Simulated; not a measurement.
# Calculated records

```cif
data_cspbbr3
_symmetry_space_group_name_H-M 'Pm-3m'
_symmetry_Int_Tables_number 221
_cell_length_a 5.8712
_cell_length_b 5.8712
_cell_length_c 5.8712
_cell_angle_alpha 90.000
_cell_angle_beta 90.000
_cell_angle_gamma 90.000
_cell_volume 202.39
loop_
_atom_site_label
_atom_site_type_symbol
_atom_site_symmetry_multiplicity
_atom_site_Wyckoff_symbol
_atom_site_fract_x
_atom_site_fract_y
_atom_site_fract_z
_atom_site_occupancy
Cs1 Cs 1 a 0.00000 0.00000 0.00000 1
Pb1 Pb 1 b 0.50000 0.50000 0.50000 1
Br1 Br 3 c 0.50000 0.50000 0.00000 1
_calc_subject 'CsPbBr3 (model cell, started as cubic perovskite with Pb in the octahedra): relaxing the cell for a phonon run'
_calc_method 'DFT PBEsol, scalar-relativistic, plane waves, PAW; PAW set soft_1'
_calc_program 'unnamed code'
_calc_settings_of_one_run 'cutoff 420 eV, 10×10×10 k-mesh, fixed occupations, PAW set soft 1'
_calc_cost '4 runs, 13 s in all on 8 threads of Arm Neoverse V2, shared host (the runs of this entry)'
_calc_notes 'Spin-orbit coupling is left out, which can matter for the heavy elements here. The PAW files were made for PBE and serve the other functionals too. The starting cell was built on a prototype and not taken from a measurement, so the phase need not exist.'
_calc_space_group_after_relaxation_within_0p01_a 'Pm-3m'
_calc_lattice_constant_a '5.871 Å'
_calc_lattice_constant_b '5.871 Å'
_calc_lattice_constant_c '5.871 Å'
_calc_volume_per_atom '40.5 Å³'
_calc_gap_on_the_k_mesh '1.44 eV'
```

[Logs are printed without paths, hosts, clocks, repeated set-up lines and the standing remarks that a program may print on its own settings, such as how far it seeks lower states.]

[Hosts, paths, dates, database ids (printed as entryN), source tags and the programs' standing remarks are cut or masked in the printed files.]
